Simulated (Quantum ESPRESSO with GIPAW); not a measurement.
## Solid-state NMR of CH2ClF by GIPAW

Aim: the magnetic shielding of every site in CH2ClF.

Main program and level: Quantum ESPRESSO with GIPAW 8.0dev (patched build); DFT, PBEsol, plane-wave PAW (pslibrary 1.0.0 recipes), scalar-relativistic, GIPAW; a patched development version of the program.

## (1) Starting point

The structure is monoclinic, space group P2_1 (No. 4). Conventional cell: a = 5.021 Å, b = 4.148 Å, c = 6.768 Å, α = 90.00°, β = 108.21°, γ = 90.00°. Cl has 1 C at 1.78 Å nearest. Nearest to F lie 1 C at 1.38 Å. Nearest to C lie 2 H at 1.10 Å and 1 F at 1.38 Å and 1 Cl at 1.78 Å. Nearest to H lie 1 C at 1.10 Å. Nearest to H lie 1 C at 1.10 Å. Farther neighbours and most contacts between anions are not listed.

As a file:

```cif
data_structure
_symmetry_space_group_name_H-M 'P2_1'
_symmetry_Int_Tables_number 4
_cell_length_a 5.0206
_cell_length_b 4.1477
_cell_length_c 6.7676
_cell_angle_alpha 90.000
_cell_angle_beta 108.205
_cell_angle_gamma 90.000
_cell_volume 133.87
loop_
_atom_site_label
_atom_site_type_symbol
_atom_site_symmetry_multiplicity
_atom_site_Wyckoff_symbol
_atom_site_fract_x
_atom_site_fract_y
_atom_site_fract_z
_atom_site_occupancy
Cl1 Cl 2 a 0.82774 0.50717 0.62542 1
F1 F 2 a 0.73861 0.45216 0.97980 1
C1 C 2 a 0.65439 0.64019 0.80300 1
H1 H 2 a 0.42763 0.60994 0.72818 1
H2 H 2 a 0.71726 0.89105 0.84462 1
```

The cell is an entry of the Crystallography Open Database; it need not be the form that is stable at ambient conditions.

This structure had its atoms relaxed beforehand (DFT, PBEsol, plane-wave PAW (pslibrary 1.0.0 recipes), Quantum ESPRESSO with GIPAW), starting from the database entry, since shieldings follow bond lengths closely.

## (2) The SCF step

GIPAW is a response on top of the ground state, so the wavefunctions come first. Their errors pass straight into the induced current, hence the tight threshold. No empty states are asked for: the response is solved without them. The mesh has a spacing of 0.49 Å⁻¹ at most. The PAW files were made with ld1.x from the pslibrary 1.0.0 recipes, with GIPAW reconstruction switched on (the recipe of F slightly mended, as the packaged one fails to give a sound file).

run_scf.py reads:

```python
from ase import Atoms
from ase.calculators.espresso import Espresso, EspressoProfile

atoms = Atoms(
    ['Cl', 'Cl', 'F', 'F', 'C', 'C', 'H', 'H', 'H', 'H'],
    cell=[
        [5.02060000, 0.00000000, 0.00000000],
        [0.00000000, 4.14770000, 0.00000000],
        [-2.11431883, 0.00000000, 6.42884637],
    ],
    scaled_positions=[
        [0.82774369, 0.50716643, 0.62541995],
        [0.17225631, 0.00716643, 0.37458005],
        [0.73861239, 0.45215569, 0.97979559],
        [0.26138761, 0.95215569, 0.02020441],
        [0.65439229, 0.64019189, 0.80299867],
        [0.34560771, 0.14019189, 0.19700133],
        [0.42762546, 0.60993874, 0.72817541],
        [0.57237454, 0.10993874, 0.27182459],
        [0.71726448, 0.89104724, 0.84461775],
        [0.28273552, 0.39104724, 0.15538225],
    ],
    pbc=True,
)
atoms.calc = Espresso(
    profile=EspressoProfile(command='mpirun -np 4 pw.x -nk 4', pseudo_dir='./'),
    pseudopotentials={
        'Cl': 'Cl.pbesol-n-kjpaw_psl.1.0.0-gipaw.UPF',
        'F': 'F.pbesol-n-kjpaw_psl.1.0.0-gipaw.UPF',
        'C': 'C.pbesol-n-kjpaw_psl.1.0.0-gipaw.UPF',
        'H': 'H.pbesol-kjpaw_psl.1.0.0-gipaw.UPF',
    },
    input_data={
        'control': {'calculation': 'scf', 'prefix': 'x', 'outdir': './tmp/'},
        'system': {'ecutwfc': 55, 'ecutrho': 330, 'nbnd': 20},
        'electrons': {'conv_thr': 1.0e-10, 'mixing_beta': 0.7, 'electron_maxstep': 100},
    },
    kpts=(3, 4, 2),
    koffset=(1, 1, 1),
)
print('energy', atoms.get_potential_energy(), 'eV')
```

ASE writes espresso.pwi from it and starts pw.x, whose log goes to espresso.pwo.

espresso.pwi reads:

```
&CONTROL
   calculation      = 'scf'
   outdir           = './tmp/'
   prefix           = 'x'
   pseudo_dir       = './'
/
&SYSTEM
   nbnd             = 20
   ecutwfc          = 55
   ecutrho          = 330
   ntyp             = 4
   nat              = 10
   ibrav            = 0
/
&ELECTRONS
   electron_maxstep = 100
   conv_thr         = 1e-10
   mixing_beta      = 0.7
/
&IONS
/
&CELL
/
&FCP
/
&RISM
/
ATOMIC_SPECIES
Cl 35.45 Cl.pbesol-n-kjpaw_psl.1.0.0-gipaw.UPF
F 18.998403163 F.pbesol-n-kjpaw_psl.1.0.0-gipaw.UPF
C 12.011 C.pbesol-n-kjpaw_psl.1.0.0-gipaw.UPF
H 1.008 H.pbesol-kjpaw_psl.1.0.0-gipaw.UPF

K_POINTS automatic
3 4 2  1 1 1

CELL_PARAMETERS angstrom
5.02060000000000 0.00000000000000 0.00000000000000
0.00000000000000 4.14770000000000 0.00000000000000
-2.11431883000000 0.00000000000000 6.42884637000000

ATOMIC_POSITIONS angstrom
Cl 2.8334327931 2.1035742017 4.0207287753  
Cl 0.0728483769 0.0297242017 2.4081175947  
F 1.6366770997 1.8754061554 6.2989553221  
F 1.2696040703 3.9492561554 0.1298910479  
C 1.5876467227 2.6553239022 5.1623550847  
C 1.3186344473 0.5814739022 1.2664912853  
H 0.6073414036 2.5298429119 4.6813278413  
H 2.2989397664 0.4559929119 1.7475185287  
H 1.8153068353 3.6957966373 5.4299177561  
H 1.0909743347 1.6219466373 0.9989286139
```

Run with:

```sh
python run_scf.py
```

Log:

```text
Warning: card &CELL ignored
Warning: card &FCP ignored
Warning: card &RISM ignored

     using ibrav=0 with symmetry is DISCOURAGED, use correct ibrav instead

     bravais-lattice index     =            0
     lattice parameter (alat)  =       9.4876  a.u.
     unit-cell volume          =     903.4260 (a.u.)^3
     number of atoms/cell      =           10
     number of atomic types    =            4
     number of electrons       =        40.00
     number of Kohn-Sham states=           20
     kinetic-energy cutoff     =      55.0000  Ry
     charge density cutoff     =     330.0000  Ry
     scf convergence threshold =      1.0E-10
     mixing beta               =       0.7000
     number of iterations used =            8  plain     mixing
     Exchange-correlation= SLA-PW-PSX-PSC
                           (   1   4  10   8   0   0   0)
[...]
Cl                7.00    35.45000     Cl( 1.00)
     F                 7.00    18.99840     F ( 1.00)
     C                 4.00    12.01100     C ( 1.00)
     H                 1.00     1.00800     H ( 1.00)

      2 Sym. Ops. (no inversion) found ( 1 have fractional translation)
[...]
number of k points=     6
[...]
Dense  grid:    91511 G-vectors     FFT dimensions: (  60,  48,  75)

     Smooth grid:    49853 G-vectors     FFT dimensions: (  45,  40,  64)

     Check: negative core charge=   -0.000005

     Initial potential from superposition of free atoms

     starting charge      39.9999, renormalised to      40.0000
     Starting wfcs are   28 randomized atomic wfcs

     Self-consistent Calculation

     iteration #  1     ecut=    55.00 Ry     beta= 0.70
     Davidson diagonalization with overlap
     ethr =  1.00E-02,  avg # of iterations =  2.0

     total energy              =    -314.24994078 Ry
     estimated scf accuracy    <       0.44962504 Ry

     iteration #  2     ecut=    55.00 Ry     beta= 0.70
     Davidson diagonalization with overlap
     ethr =  1.12E-03,  avg # of iterations =  2.0

     total energy              =    -314.31238073 Ry
     estimated scf accuracy    <       0.07746797 Ry

     iteration #  3     ecut=    55.00 Ry     beta= 0.70
     Davidson diagonalization with overlap
     ethr =  1.94E-04,  avg # of iterations =  2.0

     total energy              =    -314.33241367 Ry
     estimated scf accuracy    <       0.01274523 Ry

[...]
total energy              =    -314.33491801 Ry
[...]
iteration # 11     ecut=    55.00 Ry     beta= 0.70
     Davidson diagonalization with overlap
     ethr =  3.75E-12,  avg # of iterations =  6.0

     total energy              =    -314.33491801 Ry
     estimated scf accuracy    <          1.9E-09 Ry

     iteration # 12     ecut=    55.00 Ry     beta= 0.70
     Davidson diagonalization with overlap
     ethr =  3.75E-12,  avg # of iterations =  2.3

     End of self-consistent calculation
     [one-electron energies left out]

!    total energy              =    -314.33491801 Ry
     total all-electron energy =     -2398.162076 Ry
     estimated scf accuracy    <          5.2E-11 Ry

     The total energy is the sum of the following terms:
     one-electron contribution =    -111.07366645 Ry
     hartree contribution      =      72.12434206 Ry
     xc contribution           =     -51.97812151 Ry
     ewald contribution        =    -101.89985197 Ry
     one-center paw contrib.   =    -121.50762014 Ry

     convergence has been achieved in  12 iterations
[...]
JOB DONE.
```

The job ended after 21 s (4 MPI ranks of Arm Neoverse V1, shared host; peak memory 0.77 GiB).

It converged in 12 cycles to an estimated accuracy of 5e-11 Ry, on 6 irreducible k-points.

## (3) GIPAW: job nmr

A uniform field breaks periodicity, so gipaw.x applies it as a wave of small q and takes the limit. It solves for the first-order states, builds the induced current and gets the field at each nucleus by Biot–Savart; the PAW spheres add what the smooth waves miss near the nuclei. pawproj makes the reconstruction use the PAW data sets' own projectors.

nmr.in reads:

```
&inputgipaw
  job = 'nmr'
  prefix = 'x'
  tmp_dir = './tmp/'
  restart_mode = 'from_scratch'
  verbosity = 'low'
  q_gipaw = 0.01
  spline_ps = .true.
  conv_threshold = 1.0d-11
  use_nmr_macroscopic_shape = .false.
  pawproj(1) = .true.
  pawproj(2) = .true.
  pawproj(3) = .true.
  pawproj(4) = .true.
/
```

Run with:

```sh
mpirun -np 4 gipaw.x -in nmr.in > nmr.out
```

Log:

```text
[banner, memory and clock lines left out]
[a note of our patched build left out]

     Parallelizing q-star over 1 images

     IMPORTANT: XC functional enforced from input :
     Exchange-correlation= PBESOL
                           (   1   4  10   8   0   0   0)
     Any further DFT definition will be discarded
     Please, verify this is what you really want

     Check: negative core charge=   -0.000005
[...]
projs nearly linearly dependent: l=0  n1,n2= 1, 2  s=  0.99970544
[...]
alpha_pv=     47.3170 eV

     spline_ps is .false., expect some extrapolation errors

     q-space interpolation up to    66.00 Rydberg

     GIPAW job: nmr
     NMR macroscopic correction: no
[...]
Computing the magnetic susceptibility     isolve=0    ethr=  0.1000E-10
     Starting from scratch
     k-point #    1 of     6      pool #  1    cpu time:       1.4
[...]
End of magnetic susceptibility calculation

     f-sum rule (1st term):
           -38.4077          0.0000          0.0331
             0.0000        -38.4150          0.0000
             0.0346          0.0000        -38.4865

     f-sum rule (2nd term):
            -1.1126          0.0000         -0.0342
             0.0000         -1.0967          0.0000
            -0.0359          0.0000         -1.0222

     f-sum rule (should be   -39.5077):
           -39.5203          0.0000         -0.0010
             0.0000        -39.5118          0.0000
            -0.0013          0.0000        -39.5087

[... susceptibilities left out ...]
     Contributions to the NMR chemical shifts: -------------------------------

     Macroscopic shape contribution in ppm:                    0.00
             0.0000          0.0000          0.0000
             0.0000          0.0000          0.0000
             0.0000          0.0000          0.0000

     Core contribution in ppm:

     Atom  1  Cl  pos: (  0.564361  0.418989  0.800846)  core sigma:        1049.87
     Atom  2  Cl  pos: (  0.014510  0.005920  0.479647)  core sigma:        1049.87
     Atom  3  F   pos: (  0.325992  0.373542  1.254622)  core sigma:         305.83
     Atom  4  F   pos: (  0.252879  0.786610  0.025872)  core sigma:         305.83
     Atom  5  C   pos: (  0.316226  0.528886  1.028235)  core sigma:         199.99
     Atom  6  C   pos: (  0.262645  0.115818  0.252259)  core sigma:         199.99
     Atom  7  H   pos: (  0.120970  0.503893  0.932424)  core sigma:           0.00
     Atom  8  H   pos: (  0.457901  0.090824  0.348070)  core sigma:           0.00
     Atom  9  H   pos: (  0.361572  0.736126  1.081528)  core sigma:           0.00
     Atom 10  H   pos: (  0.217300  0.323058  0.198966)  core sigma:           0.00

     Bare contribution in ppm:

     Atom  1  Cl  pos: (  0.564361  0.418989  0.800846)  bare sigma:          56.39
[...]
Atom  2  Cl  pos: (  0.014510  0.005920  0.479647)  bare sigma:          56.39
[...]
Atom  3  F   pos: (  0.325992  0.373542  1.254622)  bare sigma:          96.22
[...]
Atom  4  F   pos: (  0.252879  0.786610  0.025872)  bare sigma:          96.22
[...]
Atom  5  C   pos: (  0.316226  0.528886  1.028235)  bare sigma:         -49.05
[...]
Atom  6  C   pos: (  0.262645  0.115818  0.252259)  bare sigma:         -49.05
[...]
Atom  7  H   pos: (  0.120970  0.503893  0.932424)  bare sigma:          15.56
[...]
Atom  8  H   pos: (  0.457901  0.090824  0.348070)  bare sigma:          15.56
[...]
Atom  9  H   pos: (  0.361572  0.736126  1.081528)  bare sigma:          15.94
[...]
Atom 10  H   pos: (  0.217300  0.323058  0.198966)  bare sigma:          15.94
[...]
Diamagnetic contribution in ppm:

     Atom  1  Cl  pos: (  0.564361  0.418989  0.800846)  dia sigma:          -8.11
[...]
Atom  2  Cl  pos: (  0.014510  0.005920  0.479647)  dia sigma:          -8.11
[...]
Atom  3  F   pos: (  0.325992  0.373542  1.254622)  dia sigma:          42.76
[...]
Atom  4  F   pos: (  0.252879  0.786610  0.025872)  dia sigma:          42.76
[...]
Atom  5  C   pos: (  0.316226  0.528886  1.028235)  dia sigma:           4.36
[...]
Atom  6  C   pos: (  0.262645  0.115818  0.252259)  dia sigma:           4.36
[...]
Atom  7  H   pos: (  0.120970  0.503893  0.932424)  dia sigma:           1.10
[...]
Atom  8  H   pos: (  0.457901  0.090824  0.348070)  dia sigma:           1.10
[...]
Atom  9  H   pos: (  0.361572  0.736126  1.081528)  dia sigma:           1.10
[...]
Atom 10  H   pos: (  0.217300  0.323058  0.198966)  dia sigma:           1.10
[...]
Paramagnetic contribution in ppm:

     Atom  1  Cl  pos: (  0.564361  0.418989  0.800846)  para sigma:        -587.34
[...]
Atom  2  Cl  pos: (  0.014510  0.005920  0.479647)  para sigma:        -587.34
[...]
Atom  3  F   pos: (  0.325992  0.373542  1.254622)  para sigma:         198.59
[...]
Atom  4  F   pos: (  0.252879  0.786610  0.025872)  para sigma:         198.59
[...]
Atom  5  C   pos: (  0.316226  0.528886  1.028235)  para sigma:         -68.75
[...]
Atom  6  C   pos: (  0.262645  0.115818  0.252259)  para sigma:         -68.75
[...]
Atom  7  H   pos: (  0.120970  0.503893  0.932424)  para sigma:           0.00
[...]
Atom  8  H   pos: (  0.457901  0.090824  0.348070)  para sigma:           0.00
[...]
Atom  9  H   pos: (  0.361572  0.736126  1.081528)  para sigma:           0.00
[...]
Atom 10  H   pos: (  0.217300  0.323058  0.198966)  para sigma:           0.00
[...]
Paramagnetic US occ-occ contribution in ppm:

     Atom  1  Cl  pos: (  0.564361  0.418989  0.800846)  para_oo sigma:          -0.24
[...]
Atom  2  Cl  pos: (  0.014510  0.005920  0.479647)  para_oo sigma:          -0.24
[...]
Atom  3  F   pos: (  0.325992  0.373542  1.254622)  para_oo sigma:          -0.57
[...]
Atom  4  F   pos: (  0.252879  0.786610  0.025872)  para_oo sigma:          -0.57
[...]
Atom  5  C   pos: (  0.316226  0.528886  1.028235)  para_oo sigma:          -0.13
[...]
Atom  6  C   pos: (  0.262645  0.115818  0.252259)  para_oo sigma:          -0.13
[...]
Atom  7  H   pos: (  0.120970  0.503893  0.932424)  para_oo sigma:           0.00
[...]
Atom  8  H   pos: (  0.457901  0.090824  0.348070)  para_oo sigma:           0.00
[...]
Atom  9  H   pos: (  0.361572  0.736126  1.081528)  para_oo sigma:           0.00
[...]
Atom 10  H   pos: (  0.217300  0.323058  0.198966)  para_oo sigma:           0.00
[...]
Paramagnetic US L_R Q_R contribution in ppm:

     Atom  1  Cl  pos: (  0.564361  0.418989  0.800846)  para_lq sigma:         168.85
[...]
Atom  2  Cl  pos: (  0.014510  0.005920  0.479647)  para_lq sigma:         168.85
[...]
Atom  3  F   pos: (  0.325992  0.373542  1.254622)  para_lq sigma:        -322.08
[...]
Atom  4  F   pos: (  0.252879  0.786610  0.025872)  para_lq sigma:        -322.08
[...]
Atom  5  C   pos: (  0.316226  0.528886  1.028235)  para_lq sigma:         -24.07
[...]
Atom  6  C   pos: (  0.262645  0.115818  0.252259)  para_lq sigma:         -24.07
[...]
Atom  7  H   pos: (  0.120970  0.503893  0.932424)  para_lq sigma:           0.00
[...]
Atom  8  H   pos: (  0.457901  0.090824  0.348070)  para_lq sigma:           0.00
[...]
Atom  9  H   pos: (  0.361572  0.736126  1.081528)  para_lq sigma:           0.00
[...]
Atom 10  H   pos: (  0.217300  0.323058  0.198966)  para_lq sigma:           0.00
[...]
Total NMR chemical shifts in ppm: ---------------------------------------
     (adopting the Simpson convention for anisotropy and asymmetry)-----------

     Atom  1  Cl  pos: (  0.564361  0.418989  0.800846)  Total sigma:         679.41
           663.4795       -152.0361       -201.2146
          -183.4505        601.3358        -33.2306
          -164.6603        -72.2171        773.4084

     Cl      1    anisotropy:   -431.56    eta:    0.6915
[...]
Atom  2  Cl  pos: (  0.014510  0.005920  0.479647)  Total sigma:         679.41
[... its tensor is left out ...]
     Atom  3  F   pos: (  0.325992  0.373542  1.254622)  Total sigma:         320.74
           337.3117        -53.8215        -70.1167
           -46.1963        284.3438          6.3359
           -85.6913         22.8442        340.5731

     F       3    anisotropy:    165.80    eta:    0.4491
[...]
Atom  4  F   pos: (  0.252879  0.786610  0.025872)  Total sigma:         320.74
[... its tensor is left out ...]
     Atom  5  C   pos: (  0.316226  0.528886  1.028235)  Total sigma:          62.33
            40.2005        -21.1504         -5.8623
           -18.7821         58.2892        -37.0729
            -9.2308        -36.4323         88.5104

     C       5    anisotropy:     76.73    eta:    0.8200
[...]
Atom  6  C   pos: (  0.262645  0.115818  0.252259)  Total sigma:          62.33
[... its tensor is left out ...]
     Atom  7  H   pos: (  0.120970  0.503893  0.932424)  Total sigma:          16.66
            20.3405         -1.6435          0.8511
            -3.4065         12.4506         -2.0534
             1.5743         -1.6451         17.1790

     H       7    anisotropy:     -7.97    eta:    0.9092
[...]
Atom  8  H   pos: (  0.457901  0.090824  0.348070)  Total sigma:          16.66
[... its tensor is left out ...]
     Atom  9  H   pos: (  0.361572  0.736126  1.081528)  Total sigma:          17.04
            13.5986         -1.8396         -1.5210
            -0.7411         21.6138          1.3245
            -1.5332         -0.9041         15.9162

     H       9    anisotropy:      7.21    eta:    0.8016
[...]
Atom 10  H   pos: (  0.217300  0.323058  0.198966)  Total sigma:          17.04
[... its tensor is left out ...]
```

Elapsed: 93 s, on 4 MPI ranks; peak memory 0.5 GiB.

The f-sum rule is met to 0.013 of 39.5 (0.03 %). Converged shieldings require that this miss be small, but a small miss does not prove them.

From the symmetric part of each tensor, with principal values σ11 ≤ σ22 ≤ σ33: σ_iso is their mean, the span is σ33 − σ11 and the skew 3(σ_iso − σ22)/span. (gipaw.x prints an anisotropy in another convention.)

```csv
site,atom no.,atoms in cell,σ_iso (ppm),span (ppm),skew
Cl,1,2,679.4,531.0,-0.25
F,3,2,320.7,190.6,0.48
C,5,2,62.3,97.7,0.14
H(1),7,2,16.66,10.39,-0.07
H(2),9,2,17.04,9.14,0.16
```

The macroscopic shape term is switched off. For a spherical sample the valence susceptibility of this run would add about 7 ppm to every site, a rough estimate, since the susceptibility converges slowly and lacks part of the PAW terms. Differences within the crystal don't depend on it, but shieldings of different compounds can't be compared to better than a few ppm without it.

In this run the largest span is that of Cl (site symmetry 1), with principal values 391.7, 723.8 and 922.7 ppm. On Cl the most shielded direction lies 7° off its short bond to C.

35Cl also has a quadrupolar coupling here. It is not given: on PAW files the efg job of this gipaw.x leaves out the augmentation charge of neighbouring atoms and can miss by tens of per cent.

(Continued in part 2 of 2.)

[Banner, clock, file and message-heading lines were taken out of the pw.x and gipaw.x logs.]

[Logs are printed without paths, hosts, clocks, repeated set-up lines and the standing remarks that a program may print on its own settings, such as how far it seeks lower states.]

[Hosts, paths, dates, database ids (printed as entryN), source tags and the programs' standing remarks are cut or masked in the printed files.]

[Where no reference line passes its bar on scatter, no shift is given, so a measured shift of this compound may stand uncompared.]
